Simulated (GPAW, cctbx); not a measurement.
# Bonding in TiS as X-rays see it

Aim: compute the bonding part of the density of TiS, find which reflections carry it, and see how it biases an ordinary refinement.

The structure was built from the NiAs structure type, with a starting volume within about 10 % of a database entry's, and then relaxed; it need not be the stable form. All numbers below are calculated.

**1. Find the equilibrium geometry**

The density hangs on the geometry, so cell and atoms are relaxed first, with the symmetry held. The cutoff is set higher than for the density because stress converges slowly with plane waves.

Settings: GPAW 26.7.0, PBE, 570 eV, 5×5×3 k-points (along the axes of the calculation cell), Fermi–Dirac width 0.05 eV, BFGS to 0.03 eV/Å.

```text
cell
1.0
     3.702478661    0.000000000    0.000000000
    -1.851239330    3.206440577    0.000000000
     0.000000000    0.000000000    5.536602468
Ti S
2 2
Direct
0.000000000 0.000000000 0.000000000
0.000000000 0.000000000 0.500000000
0.333333333 0.666666667 0.250000000
0.666666667 0.333333333 0.750000000
```

```console
$ OMP_NUM_THREADS=1 mpirun -n 4 gpaw python run.py > gpaw.log
```

```text
BFGS:    0      -26.478337        0.929785
BFGS:    1      -26.504352        0.902773
BFGS:    2      -26.766959        0.975297
BFGS:    3      -26.895972        1.371141
...
BFGS:    8      -27.255828        0.040080
BFGS:    9      -27.255987        0.030370
BFGS:   10      -27.256078        0.000289
cell  3.2681 3.2681 6.4402  90.00 90.00 120.00
volume 59.567 A^3, largest force 0.000 eV/A, largest stress 0.00 GPa
```

The cell moved far, while the k-mesh and basis were chosen for the start, so the final shape may be somewhat biased.

After 10 steps the volume has changed by -9.4 % and the energy by -0.778 eV; the largest stress left is 0.00 GPa. It took 72 s on 4 cores of Arm Neoverse N1 (shared host), peak memory 0.82 GiB.

Relaxed structure: P6_3/mmc (no. 194), a = 3.2681 Å, b = 3.2681 Å, c = 6.4402 Å, α = 90.00°, β = 90.00°, γ = 120.00°.

| atom | mult. | x | y | z |
| --- | --- | --- | --- | --- |
| Ti1 | 2 | 0 | 0 | 0 |
| S1 | 2 | 1/3 | 2/3 | 1/4 |

**2. The all-electron density**

X-rays see the whole electron density, so the PAW density is rebuilt with its core regions. Subtracting spherical free atoms from the same code cancels the cores and leaves the deformation density Δρ, the part due to bonding.

Settings: PBE, 450 eV, 7×7×3 k-points (along the axes of the calculation cell), Fermi–Dirac width 0.05 eV; primitive cell of 4 atoms.

```console
$ OMP_NUM_THREADS=1 mpirun -n 4 gpaw python run.py > gpaw.log
```

```text
|iter:   1|       0s |  -27.277769 | +0.46 |       |
|iter:   2|       1s |  -27.319812 | -1.34 | -1.41 |
|iter:   3|       1s |  -27.387784 | -0.83 | -1.44 |
...
|iter:   9|       4s |  -27.209903c| -6.08 | -4.02c|
|iter:  10|       5s |  -27.209903c| -7.38 | -4.40c|
|iter:  11|       5s |  -27.209903c| -7.99c| -5.13c|
```

```text
grid (32, 32, 64)  electrons 76.000  moved by bonding 0.596 e
deformation density beyond 0.5 A of the nuclei: max 0.126, min -0.145 e/A^3
atom        x       y       z   Voronoi charge  moment
Ti1    0.0000  0.0000  0.0000      0.111       0.00
Ti2    0.0000  0.0000  0.5000      0.111       0.00
S 3    0.3333  0.6667  0.2500     -0.111       0.00
S 4    0.6667  0.3333  0.7500     -0.111       0.00
mean inner potential of superposed free atoms 21.732 V
total magnetic moment 0.000 muB
```

Deformation density in a plane through the shortest contact of the Ti atom at the origin, in 0.01 e/Å³ (clipped at ±99); x from -1.6 to 4.1 Å, y from 2.4 down to -2.4 Å:

```text
-13  -2   5   5   .   .   .  -1   2   0  -1   0   0   1   2   3
 -1  -1   3   4  -2  -3  -2   0   0  -1  -1  -1   0   0  -1  -1
 -1  -1   1   3   5   6   4   1  -1  -2  -1   0   0  -1  -1   1
  1   0   0   0   2   4   2   0  -1  -1   0   1   2   1  -2  -1
  3   1  -1  -2  -5  -3  -1  -1   1   1   0   1   4   4   0  -1
  4   2  -2  -1   .   1  -1   0   4   3  -5   .  -1   4   2   0
  6   3  -4 -20   .   .  -8   1   6   3   .   .  -6   1   2   0
  5   2  -1   3   .  -1  -3   0   4   2  -4   .  -3   0   0  -1
  1   0  -1  -1  -5  -3  -1   0   2   4   5   5   3   0  -1  -2
 -1  -1   1   3   3   1   0   0   1   2   4   4   2   0  -1  -1
 -2   0   3   6   5   4   2   0  -1  -2  -4  -1  -1   0   1   1
 -1   0  -1  -2  -3   2   4   1  -2   0 -20   2  -1   1   4   1
  1   1  -6   .   .   1   6   1  -7   .   .   .  -5   3   6   0
```

Atoms in or within 0.15 Å of the plane: Ti (0.0, 0.0), S (2.5, 0.0) Å. Dots mark points within about 0.45 Å of a nucleus; large values next to them are atomic features.

S gains most (-0.11 e) and Ti loses most (+0.11 e), as electronegativity suggests. Such charges fall far short of formal ones, since overlapping free atoms already put density on their neighbours. Along the shortest contact from the Ti atom at the map's origin, Ti–S at 2.48 Å, Δρ is +0.04 e/Å³ at the midpoint and highest, +0.06, 1.55 Å from Ti (points within 0.5 Å of a nucleus left out): little piles up between the atoms. At the midpoints of other shortest contacts it is 0.00 (Ti–Ti, 3.22 Å) and -0.01 (S–S, 3.27 Å) e/Å³. Point values carry grid noise of about 0.01 e/Å³. The run needed 11 iterations, 12 s.

**3. From the density to structure factors**

The Fourier components of Δρ, added to those of the free atoms, give the static X-ray structure factors; the Mott–Bethe relation turns them into the Fourier components V of the potential that fast electrons feel.

```text
static structure factors of the conventional cell: F in electrons, V (Mott-Bethe) in volts
   h  k  l      d  |F| table  |F| free   |F| DFT   change   |V| free  |V| DFT  change %
   0  0  2  3.2201    10.089    10.009     9.928   -0.081     1.589    1.653      4.1
   1  0  0  2.8303    21.775    21.666    21.615   -0.051     3.904    3.935      0.8
   1  0  1  2.5911    19.572    19.606    19.766    0.160     4.188    4.105     -2.0
   1  0  2  2.1258    40.237    40.163    39.997   -0.166     6.898    6.956      0.8
   1  0  3  1.7104    15.863    15.888    15.813   -0.075     2.662    2.679      0.6
   1  1  0  1.6340    43.980    43.978    43.806   -0.172     6.579    6.614      0.5
   0  0  4  1.6100    43.612    43.612    43.359   -0.252     6.460    6.511      0.8
   1  1  2  1.4572     7.320     7.308     7.388    0.079     0.767    0.754     -1.7
   2  0  0  1.4151    15.413    15.416    15.337   -0.078     1.939    1.951      0.6
   1  0  4  1.3995    15.274    15.280    15.343    0.063     1.917    1.907     -0.5
   2  0  1  1.3822    14.275    14.279    14.143   -0.136     1.975    1.995      1.0
   2  0  2  1.2955    30.285    30.308    30.347    0.039     3.835    3.830     -0.1
   2  0  3  1.1815    13.244    13.227    13.136   -0.092     1.556    1.566      0.6
   1  0  5  1.1723    13.194    13.177    13.136   -0.041     1.537    1.542      0.3
```

The largest X-ray change is -0.25 e on 004, 0.6 % of |F|. For electrons V goes as (Z − F)/g², so a change of F counts against Z − F, which is small at low angle and wherever the atoms' terms cancel: |V| of 002 moves by +4.1 % (1.59 to 1.65 V) against -0.8 % in |F|. The last three rows still change by up to 0.09 e, so the effect has not died out in this range. The tabulated Hartree–Fock atoms differ from the free DFT atoms by up to 0.11 e, so the choice of reference atom matters too.

**4. Convergence**

Cutoff and k-mesh: one is changed at a time, to find what the result needs.

```csv
run,ΔF 004 (e),ΔF 110 (e),ΔF 102 (e),q(S) (e),moved (e),time
450 eV 7×7×3,-0.252,-0.172,-0.166,-0.111,0.596,12 s
250 eV 7×7×3,-0.260,-0.180,-0.178,-0.114,0.589,8 s
350 eV 7×7×3,-0.257,-0.177,-0.172,-0.109,0.590,10 s
750 eV 7×7×3,-0.252,-0.172,-0.165,-0.109,0.599,23 s
450 eV 3×3×1,-0.286,-0.199,-0.137,-0.132,0.643,7.8 s
450 eV 4×4×2,-0.236,-0.162,-0.169,-0.112,0.595,8.6 s
```

Within 0.01 e of the base on all three: 350 eV 7×7×3 and 750 eV 7×7×3. The largest error, 0.034 e, comes with 450 eV 3×3×1. Times are from shared hosts.

**5. What a spherical-atom refinement makes of it**

Routine crystallography fits spherical atoms. To see the bias, intensities are simulated from tabulated atoms plus the DFT change ΔF, so that bonding alone can misfit (3610 reflections of the full sphere, merged to the counts below, to 0.4 Å, 1 % proportional noise plus counting noise, assumed isotropic U as listed, Δρ smeared by the mean U) and refined with cctbx over different ranges.

```
                    range  data      R1  GooF  U Ti1 (true 0.0039)  U S1 (true 0.0043)  largest shift (Å)  Δρ max, min (e/Å³)
                 all data   220  0.0034  1.18               0.0039              0.0043             0.0000         0.11, -0.17
 low resolution, d > 0.84    31  0.0040  1.95               0.0039              0.0042             0.0000         0.07, -0.09
     high order, d < 0.75   177  0.0031  1.01               0.0039              0.0043             0.0000         0.10, -0.09
occupancies free, d > 0.7    50  0.0036  1.66               0.0039              0.0042             0.0000         0.08, -0.10
```

With all data GooF is 1.18, diluted by the many high-angle data; the misfit shows at low resolution; the top residual peak, near noise level, lies 0.67 Å from Ti and 2.15 Å from S. No U is off by more than 3 s.u. at low resolution. Symmetry fixes every coordinate, so the shifts are zero by construction. With Ti1 held at 1 and the scale free, the other occupancies refine to S1 1.000(0.002), within three s.u. of full.

**6. Answer**

Bonding moves 0.60 e in the primitive cell of TiS and changes the structure factors of the conventional cell in the table above by at most 0.25 e (004, 0.6 %), and among reflections above 2 % of the strongest by up to 1.1 % (112). The shortest bond, Ti–S, has Δρ = +0.04 e/Å³ at its midpoint. Within 0.01 e of the base on all three: 350 eV 7×7×3 and 750 eV 7×7×3. The largest error, 0.034 e, comes with 450 eV 3×3×1. With all data GooF is 1.18, diluted by the many high-angle data. Limits: static density, frozen cores, no spin–orbit coupling; no Hubbard U on Ti.

[Outputs are excerpts: Python notices, other lines and further rows are left out; steps that failed or that the build refused (PBEsol, TPSS) are not shown.]

[Logs are printed without paths, hosts, clocks, repeated set-up lines and the standing remarks that a program may print on its own settings, such as how far it seeks lower states.]
